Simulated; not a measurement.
# What other settings do to the phonons of InBi (model cell, started as layered BN type)

Aim: a phonon run on InBi (model cell, started as layered BN type) at the usual settings, then tests of other inputs against it.

Program: an electronic-structure code. Level of theory: DFT LDA, scalar-relativistic, plane waves, PAW. Results are calculated unless marked as measured.

The structure was built from a prototype and need not be the compound's stable phase.

## Step 1: The structure

The structure is hexagonal, space group P6_3/mmc (No. 194). Conventional cell: a = 5.130 Å, b = 5.130 Å, c = 6.145 Å, α = 90.00°, β = 90.00°, γ = 120.00°. Nearest to In lie 5 Bi at 2.96 to 3.07 Å. Nearest to Bi lie 5 In at 2.96 to 3.07 Å. Farther neighbours are not listed.

## Step 2: Linear response at the zone centre

The cell comes from relaxations at this level that are not shown. The zone centre comes first: it holds the modes that light can see, as far as symmetry allows. No field response is asked, since the mesh shows no gap.

The input, input.yaml:

```yaml
crystal:
  lattice:
    - [5.1301852764, -2.998e-06, 0.0]
    - [-2.5650900419, 4.4428722745, 0.0]
    - [0.0, 0.0, 6.1452766574]
  atoms:
    - { symbol: In, position: [0.3333333333, 0.6666666667, 0.25] }
    - { symbol: In, position: [0.6666666667, 0.3333333333, 0.75] }
    - { symbol: Bi, position: [0.6666666667, 0.3333333333, 0.25] }
    - { symbol: Bi, position: [0.3333333333, 0.6666666667, 0.75] }
kpoints:
  mp_grid: { grid: [10, 10, 6] }
hamiltonian:
  xc: lda
scf:
  occupations: { method: methfessel_paxton, width: 0.15 }
output:
  eigenvalues: true
phonons:
  method: dfpt
```

Launch:

```bash
$ dft run input.yaml --threads 4 --pin off --max-ram 7168MiB --backend cpu --events-out ev --progress --plain --runs-dir out
```

Numbers of over 12 decimals in the logs are rounded to 6 here.

The program printed:

```text
Engine: dft, aarch64-unknown-linux-gnu
Pseudopotentials: kind: paw
Pseudopotential: In, paw, valence charge 13, recommended cutoff 420 eV (normal), In.paw
Pseudopotential: Bi, paw, valence charge 15, recommended cutoff 420 eV (normal), Bi.paw
Functional definition: SPW92
  exchange = slater_x
  correlation = pw_c
Crystal: 4 atoms, lattice volume = 140.068 Å³
Basis set: ecut = 420 eV, 2739 PW (Γ), exchange–correlation on 72×72×96 points (8 copies of the dense FFT grid, shifted against one another)
Bands: 34, of which v1, the nominal top of the filled ones, is band 28 counted from 1 (27 counted from 0)
Symmetry: 24 space group operations
k-points: 172 of 600 (irreducible under 2 space group operations, time reversal used)
Non-local potential: In, projectors of the file, l = 0: 2, l = 1: 2, l = 2: 2, l = 3: 2
Non-local potential: Bi, projectors of the file, l = 0: 2, l = 1: 2, l = 2: 2, l = 3: 2
PAW form: soft (Blöchl's): semilocal exchange-correlation on the pseudo side does not see the compensation charge
PAW frozen core: In, regenerated for the run's functional, and the local potential with it (the file was generated under x = pbe(κ = 0.804, μ = 0.219515), c = pbe(β = 0.066725))
PAW frozen core: Bi, regenerated for the run's functional, and the local potential with it (the file was generated under x = pbe(κ = 0.804, μ = 0.219515), c = pbe(β = 0.066725))
PAW one-centre angular grid: In, 590 points (default); XC on 64 Gauss nodes
PAW one-centre angular grid: Bi, 590 points (default); XC on 64 Gauss nodes
Initial density: superposition of atomic densities (neutral atoms: chi_scale 0, normalization atom), corrected by the library's trained network
Initial wavefunctions: pseudopotential atomic-orbital guess
Functional: x = slater, c = lda
SCF iter   1: F=—  HF=-35085.382763 eV  |F-HF|=—  |Δ(HF+E_count)|=         —  Δρ=5.81e-3  dr2=3.08e-2  ethr=1.77e-3  ⟨swp⟩=6.3  Hψ=25060  notcnv=0
preconditioner: auto → LDOS  [metal: Δε(μ)=0.016 eV  Ē_g=17.481 eV  σ=0.150 eV  W_gap=0.09  n_scr=22 (ndim 8)  ℏωp=23.5 eV  f_vac=0.116  D(μ)=2.64/eV (n_scr^D=20)  β→1.0]
SCF iter   2: F=—  HF=-35085.379023 eV  |F-HF|=—  |Δ(HF+E_count)|=   3.74e-3  S|Δr|=    0.00e0  Δρ=3.71e-3  dr2=1.39e-2  ethr=5.49e-5  ⟨swp⟩=2.2  Hψ=11753  notcnv=0
SCF iter   3: F=—  HF=-35085.372370 eV  |F-HF|=—  |Δ(HF+E_count)|=   6.65e-3  S|Δr|=    0.00e0  Δρ=5.46e-4  dr2=3.78e-4  ethr=2.49e-5  ⟨swp⟩=2.4  Hψ=9991  notcnv=0
SCF iter   4: F=—  HF=-35085.372271 eV  |F-HF|=—  |Δ(HF+E_count)|=   9.95e-5  S|Δr|=    0.00e0  Δρ=7.60e-5  dr2=1.49e-5  ethr=6.75e-7  ⟨swp⟩=2.0  Hψ=8746  notcnv=0
SCF iter   5: F=—  HF=-35085.372270 eV  |F-HF|=—  |Δ(HF+E_count)|=   9.80e-7  S|Δr|=    0.00e0  Δρ=2.76e-5  dr2=8.25e-7  ethr=2.66e-8  ⟨swp⟩=2.0  Hψ=10552  notcnv=0
SCF iter   6: F=—  HF=-35085.372270 eV  |F-HF|=—  |Δ(HF+E_count)|=   2.34e-7  S|Δr|=    0.00e0  Δρ=3.75e-6  dr2=2.23e-8  ethr=1.47e-9  ⟨swp⟩=2.0  Hψ=10476  notcnv=0
SCF iter   7: F=—  HF=-35085.372270 eV  |F-HF|=—  |Δ(HF+E_count)|=  1.53e-10  S|Δr|=    0.00e0  Δρ=8.30e-7  dr2=9.67e-10  ethr=3.99e-11  ⟨swp⟩=2.0  Hψ=9966  notcnv=0
SCF iter   8: F=-35085.372270 eV  HF=-35085.372270 eV  |F-HF|=7.28e-12  |Δ(HF+E_count)|=  8.73e-11  S|Δr|=    0.00e0  Δρ=6.79e-8  dr2=7.30e-12  ethr=1.00e-12  ⟨swp⟩=10.3  Hψ=38799  notcnv=0
SCF 1 converged in 8 iterations: F = -35085.372270 eV  dr2 = 7.30e-12
  greatest PAW one-centre occupation: 0.987 electrons in one spin orbital (limit 2), on the Bi atom at site 3 (counted from 0), in its partial waves of l = 2
DFPT response loops at Γ: preconditioner auto → Kerker (q_TF=auto, 2.342 Å⁻¹) (partly filled bands, converged f_vac=0.112); β = 1.00, the filter's whole step (`scf.mixing.beta` (0.50) is not read by the response loops under this deck's `scf.mixing.preconditioner`; to damp them name `kerker` or `kerker_dos`, under which they read `scf.mixing.beta`, and type it under 1.00, their step now; both keys bind the ground state too); Broyden in place of MSR1
SCF converged after 8 iterations
Stability not checked: this state was not tested for a lower state beside it, because cold or Methfessel-Paxton smearing, or corrected tetrahedra, fill the levels in a way that the test cannot read (fill_not_monotonic; see scf.lower_state_search)
Free energy (F): -35085.372270 eV
Harris-Foulkes:  -35085.372270 eV  (|F-HF|=7.28e-12)
Internal energy: -35085.372880 eV  (E = F + TS)
E sigma→0 (E₀):  -35085.372423 eV
Entropy (-TS):   0.000610 eV (0.153 meV/atom)
Fermi energy:    7.649851 eV
Step filling:    the computed levels leave a gap of 0.0041 eV = 0.0 smearing widths at the electron count; against every level under it full and every level over it empty, smearing changes F+E_penalty+E_count by +1.457 meV and its σ→0 estimate by +1.304 meV
--- Per-component energies (eV) ---
  E_band       = -382.062951
  E_kinetic    = 1094.928138
  E_local      = -6176.906476  (includes V_loc(G=0)·N_el)
  E_nonlocal   = 1864.482894
  E_hartree    = 2253.824973
  E_xc         = -728.273769
  E_vxc        = -491.682680  (∫ρ·V_xc dr)
  E_paw        = -28734.135294  (= ΣΔE_a)
  E_vpaw       = -1180.533830  (= ΣTr[D̂ρ^β])
  E_aug_tail   = -0.001019  (compensation charges beyond the density's cutoff)
  E_ewald      = -4659.851631
  E_core_change = 0.559303  (= ΣΔE_core)
  E_smearing   = 0.000610  (= −TS)
  E_closure    = 0.000000  (closes the sum)
  Σ components = -35085.372270   (vs F -35085.372270, Δ=0.00e0)
--- Band table (eV; the first three rows and the last of 172) ---
  k-point 0: bands = [... 24 lower, 5.6814, 5.6814, 5.9525, 7.6435, 7.7147, 7.7147, 9.8628, 9.8628, ... 2 higher]
  k-point 1: bands = [... 24 lower, 5.2436, 5.7914, 5.7914, 7.5522, 7.5522, 8.6388, 9.8855, 9.8855, ... 2 higher]
  k-point 2: bands = [... 24 lower, 6.1070, 6.1070, 6.3984, 7.1180, 7.1180, 10.0085, 10.0825, 10.0825, ... 2 higher]
  k-point 171: bands = [... 24 lower, 4.3210, 5.3374, 6.3538, 6.5735, 8.3200, 10.0791, 10.6052, 11.9803, ... 2 higher]
--- Phonons (Γ-DFPT): 4 representative perturbations + reference, on 172 of 600 k-points (Σ response iterations 12) ---
  k mesh reduced under 2 symmetry operations, with k and −k counted as one. Each operation leaves every solved perturbation unchanged. A smaller set is not used because it would not reduce the number of displacements times k-points to solve
  ASR residual: 5.638e-5 → 0.000e0 eV/Å²; symmetrization residual: 1.678e-4 eV/Å²
  ASR residual per site (eV/Å²): 5.64e-5 5.64e-5 8.95e-6 8.95e-6
  Γ frequencies (cm⁻¹): -13.22 -13.22 -13.12 0.00 0.00 0.00 100.45 110.02 127.92 127.92 130.54 130.54
  non-analytic LO–TO correction: not included (Born effective charges unavailable; polar crystals: no LO–TO splitting at Γ)
```

Run time: 100 s. Hardware: 4 threads of Arm Neoverse V2, shared host; peak memory 2.9 GiB; 6.3 min of CPU time.

This step gave:

```
volume per atom                                         : 35.02 Å³
gap on the k-mesh                                       : 0 eV
sum-rule residual before enforcement                    : 5.64e-5 eV/Å²
point group                                             : 6/mmm
highest optical mode at the zone centre (no LO-TO term) : 130.5 cm⁻¹
lowest optical zone-centre mode                         : -13.22 cm⁻¹
```

Patterns of degenerate modes are one choice out of their space. The modes at Γ (shares of kinetic energy by element, %) (negative means imaginary):

```tsv
mode	frequency (cm⁻¹)	symmetry	In %	Bi %
1	-13.2	E2g	39	61
2	-13.2	E2g	39	61
3	-13.1	B1g	41	59
4	0.0	acoustic	35	65
5	0.0	acoustic	35	65
6	0.0	acoustic	35	65
7	100.5	A2u	65	35
8	110.0	B1g	59	41
9	127.9	E1u	65	35
10	127.9	E1u	65	35
11	130.5	E2g	61	39
12	130.5	E2g	61	39
```

Displacements in mode 2 (-13.2 cm⁻¹), the largest set to 1:
```
In1 -0.03 -1.00  0.00
In2  0.03  1.00  0.00
Bi3 -0.02 -0.92  0.00
Bi4  0.02  0.92  0.00
```

Displacements in mode 11 (130.5 cm⁻¹), the largest set to 1:
```
In1  0.00  1.00  0.00
In2  0.00 -1.00  0.00
Bi3  0.00 -0.60  0.00
Bi4  0.00  0.60  0.00
```

Before it was imposed, the acoustic sum rule was missed by 5.6e-5 eV/Å². Small misses are needed for a sound result but don't prove that mesh and cutoff are converged. The lowest optical mode is imaginary, 13.2i cm⁻¹, so the energy falls along it.

## Step 3: Phonons on a q mesh

The mesh has a single point along some directions, so zone-edge points there are not solved. Linear response on a 2×2×1 q mesh gives force constants as far as a supercell of that size would.

Changes to input.yaml since step 2:

```diff
@@ -20 +20,9 @@
   method: dfpt
+  qmesh: [2, 2, 1]
+  temperatures: { t_max: 1000, t_step: 50 }
+  qpath:
+    path:
+      - [[0.0, 0.0, 0.0], [0.5, 0.0, 0.0], [0.33333333, 0.33333333, 0.0], [0.0, 0.0, 0.0], [0.0, 0.0, 0.5], [0.5, 0.0, 0.5], [0.33333333, 0.33333333, 0.5], [0.0, 0.0, 0.5]]
+      - [[0.5, 0.0, 0.5], [0.5, 0.0, 0.0]]
+      - [[0.33333333, 0.33333333, 0.5], [0.33333333, 0.33333333, 0.0]]
+    npoints: 10
```

The program printed:

```text
[...]
Crystal: 4 atoms, lattice volume = 140.068 Å³
Basis set: ecut = 420 eV, 2739 PW (Γ), exchange–correlation on 72×72×96 points (8 copies of the dense FFT grid, shifted against one another)
Bands: 34, of which v1, the nominal top of the filled ones, is band 28 counted from 1 (27 counted from 0)
Symmetry: 24 space group operations
k-points: 56 of 600
[...]
SCF iter   1: F=—  HF=-35085.382744 eV  |F-HF|=—  |Δ(HF+E_count)|=         —  Δρ=5.81e-3  dr2=3.07e-2  ethr=1.77e-3  ⟨swp⟩=6.4  Hψ=8095  notcnv=0
[...]
SCF iter   8: F=-35085.372270 eV  HF=-35085.372270 eV  |F-HF|=7.28e-12  |Δ(HF+E_count)|=  8.00e-11  S|Δr|=    0.00e0  Δρ=6.70e-8  dr2=6.99e-12  ethr=1.00e-12  ⟨swp⟩=10.2  Hψ=12389  notcnv=0
SCF 1 converged in 8 iterations: F = -35085.372270 eV  dr2 = 6.99e-12
[...]
phonons: the bands overlap, so this run is a metal and interpolates without the dipole-dipole term. If the crystal is really an insulator or semiconductor, its LO-TO splitting is missing
NSCF: frozen V_eff on 56 k-points
[...]
DFPT response loops at q = (0, 0, 0) (fractional): preconditioner auto → Kerker (q_TF=auto, 2.342 Å⁻¹) (partly filled bands, converged f_vac=0.112); β = 1.00, the filter's whole step (`scf.mixing.beta` (0.50) is not read by the response loops under this deck's `scf.mixing.preconditioner`; to damp them name `kerker` or `kerker_dos`, under which they read `scf.mixing.beta`, and type it under 1.00, their step now; both keys bind the ground state too); Broyden in place of MSR1
[...]
SCF converged after 8 iterations
[...]
Free energy (F): -35085.372270 eV
[...]
Internal energy: -35085.372880 eV  (E = F + TS)
E sigma→0 (E₀):  -35085.372423 eV
Entropy (-TS):   0.000610 eV (0.153 meV/atom)
Fermi energy:    7.649851 eV
[...]
--- Band table (eV; the first three rows and the last of 56) ---
  k-point 0: bands = [... 24 lower, 5.6814, 5.6814, 5.9525, 7.6435, 7.7147, 7.7147, 9.8628, 9.8628, ... 2 higher]
  k-point 1: bands = [... 24 lower, 5.2436, 5.7914, 5.7914, 7.5522, 7.5522, 8.6388, 9.8855, 9.8855, ... 2 higher]
  k-point 2: bands = [... 24 lower, 6.1070, 6.1070, 6.3984, 7.1180, 7.1180, 10.0085, 10.0825, 10.0825, ... 2 higher]
  k-point 55: bands = [... 24 lower, 4.8947, 4.8947, 8.4523, 8.4523, 10.1735, 10.1735, 10.5087, 10.5087, ... 2 higher]
--- Phonons (Γ-DFPT): 4 representative perturbations + reference (Σ response iterations 12) ---
  ASR residual: 6.747e-5 → 0.000e0 eV/Å²; symmetrization residual: 4.177e-5 eV/Å²
  ASR residual per site (eV/Å²): 6.75e-5 6.75e-5 1.83e-5 1.83e-5
[...]
--- Phonons (arbitrary-q DFPT): 2 irreducible q on the 2×2×1 mesh ---
  q = [0.0000, 0.0000, 0.0000] (star 1, of the zone-centre solve; hermiticity 1.75e-5, symmetrization 1.17e-6): -13.22 -13.22 -13.12 -0.00 0.00 0.00 100.45 110.02 127.92 127.92 130.54 130.54
  q = [0.0000, -0.5000, 0.0000] (star 3, 6 solved perturbations in 1080 linear systems a pass and spin channel, the states on 208 of 600 k-point pairs; hermiticity 3.02e-5, symmetrization 6.36e-6): -16.45 6.54 19.71 23.81 67.82 76.54 98.44 102.02 104.43 106.90 118.72 124.16
  sum rule: each row above includes the acoustic sum rule's correction from the zone centre's row sums; it moved no ω² by more than (0.40 cm⁻¹)²
  mesh force constants: q→R imaginary residual 2.03e-17; ASR residual 6.747e-5 → 0.000e0 eV/Å²; symmetrization residual 6.217e-15 eV/Å²
  interpolated dispersion: 93 rows × 12 modes
  density of states and harmonic sums: on the 14×14×10 q-mesh, interpolated from the force constants of a 2×2×1 supercell (no non-analytic term)
  largest difference from the sums on the solved wave vectors: F 3.09e-1 eV, S 4.29e-4 and C_V 1.19e-4 eV/K
  zero-point energy: 0.053970 eV/cell   skipped modes (ω ≤ 0): 159, of them read as no rigid motion or as one in doubt: 156 (8.663e-1 modes/cell left out, lowest -16.89 cm⁻¹)   left out of the sums: 7.23e-2 of the cell's modes: C_V's classical limit lies that fraction below 3 k_B per atom; for a crystal, a wire or a layer, F and S can be off by more, and a phonons.interpolated_qmesh denser along its periods is the remedy for the sampling
```

The job ended after 3.6 min (4 threads; peak memory 2.7 GiB).

Numbers from this step:

```
sum-rule residual before enforcement                          : 6.75e-5 eV/Å²
lowest mode on the q mesh (acoustic modes at Γ apart)         : -16.45 cm⁻¹
highest frequency at a solved wavevector (no LO-TO term at Γ) : 130.5 cm⁻¹
```

Frequencies (cm⁻¹) solved at each irreducible wavevector; negative means imaginary. Frequencies by wavevector, by row:

```tsv
q in reciprocal lattice units	star	mode 1	mode 2	mode 3	mode 4	mode 10	mode 11	mode 12
0 0 0	1	-13.2	-13.2	-13.1	0	127.9	130.5	130.5
0 -0.5 0	3	-16.4	6.5	19.7	23.8	106.9	118.7	124.2
```

Symmetry leaves 2 wavevectors to solve. The lowest mode among them, the acoustic zeros apart, lies at q = (0, -0.5, 0) and is imaginary, 16.4i cm⁻¹, so the energy falls along it.

## Step 4: Test: one atom moved

The change under test: one atom moved. Away from rest the second derivatives are not those of a minimum. Against the base run the input also has no q mesh and a cap on SCF iterations.

The input, input.yaml:

```yaml
crystal:
  lattice:
    - [5.1301852764, -2.998e-06, 0.0]
    - [-2.5650900419, 4.4428722745, 0.0]
    - [0.0, 0.0, 6.1452766574]
  atoms:
    - { symbol: In, position: [0.3489273173, 0.6666666772, 0.25] }
    - { symbol: In, position: [0.6666666667, 0.3333333333, 0.75] }
    - { symbol: Bi, position: [0.6666666667, 0.3333333333, 0.25] }
    - { symbol: Bi, position: [0.3333333333, 0.6666666667, 0.75] }
kpoints:
  mp_grid: { grid: [10, 10, 6] }
hamiltonian:
  xc: lda
scf:
  occupations: { method: methfessel_paxton, width: 0.15 }
  max_iter: 100
output:
  eigenvalues: true
phonons:
  method: dfpt
```

The program printed:

```text
zone centre: on kpoints.mp_grid the ground state, and the responses unless they are solved on pairs of k-points, stand on 208 of the mesh's 600 k-points, reduced under 2 symmetry operations, with k and −k counted as one. Each operation leaves every solved displacement unchanged or reverses it
[...]
Crystal: 4 atoms, lattice volume = 140.068 Å³
Basis set: ecut = 420 eV, 2739 PW (Γ), exchange–correlation on 72×72×96 points (8 copies of the dense FFT grid, shifted against one another)
Bands: 34, of which v1, the nominal top of the filled ones, is band 28 counted from 1 (27 counted from 0)
Symmetry: 2 space group operations
k-points: 208 of 600 (time reversal used)
[...]
SCF iter   1: F=—  HF=-35085.368355 eV  |F-HF|=—  |Δ(HF+E_count)|=         —  Δρ=5.79e-3  dr2=3.07e-2  ethr=1.77e-3  ⟨swp⟩=6.4  Hψ=29361  notcnv=0
[...]
SCF iter  10: F=-35085.358171 eV  HF=-35085.358171 eV  |F-HF|=7.28e-12  |Δ(HF+E_count)|=  7.28e-12  S|Δr|=    0.00e0  Δρ=3.71e-8  dr2=2.17e-12  ethr=1.00e-12  ⟨swp⟩=10.7  Hψ=36839  notcnv=0
SCF 1 converged in 10 iterations: F = -35085.358171 eV  dr2 = 2.17e-12
[...]
SCF converged after 10 iterations
[...]
Free energy (F): -35085.358171 eV
[...]
Internal energy: -35085.358209 eV  (E = F + TS)
E sigma→0 (E₀):  -35085.358181 eV
Entropy (-TS):   0.000038 eV (0.009 meV/atom)
Fermi energy:    7.650673 eV
[...]
--- Band table (eV; the first three rows and the last of 208) ---
  k-point 0: bands = [... 24 lower, 5.6010, 5.7464, 5.9680, 7.6478, 7.6480, 7.7806, 9.7758, 9.9514, ... 2 higher]
  k-point 1: bands = [... 24 lower, 5.2413, 5.7192, 5.8673, 7.4822, 7.6238, 8.6417, 9.7919, 9.9777, ... 2 higher]
  k-point 2: bands = [... 24 lower, 6.0214, 6.1687, 6.4128, 7.0472, 7.1972, 9.9600, 10.0235, 10.1780, ... 2 higher]
  k-point 207: bands = [... 24 lower, 5.6848, 5.7389, 7.2769, 7.3016, 9.3494, 9.3619, 10.3661, 10.4330, ... 2 higher]
[...]
ASR residual: 1.098e-4 → 0.000e0 eV/Å²; symmetrization residual: 5.259e-5 eV/Å²
  ASR residual per site (eV/Å²): 4.54e-5 3.18e-5 1.10e-4 4.12e-5
[...]
```

Run time: 4.9 min. Hardware: 4 threads; peak memory 3.4 GiB.

The run finished. A setting was moved off its sound value on purpose, so it serves as a test and not as the result.

The fault put into the input: an atom off its rest position.

(Part 1 of 2 ends here.)

[Logs are printed without paths, hosts, clocks, repeated set-up lines and the standing remarks that a program may print on its own settings, such as how far it seeks lower states.]

[Hosts, paths, dates, database ids (printed as entryN), source tags and the programs' standing remarks are cut or masked in the printed files.]
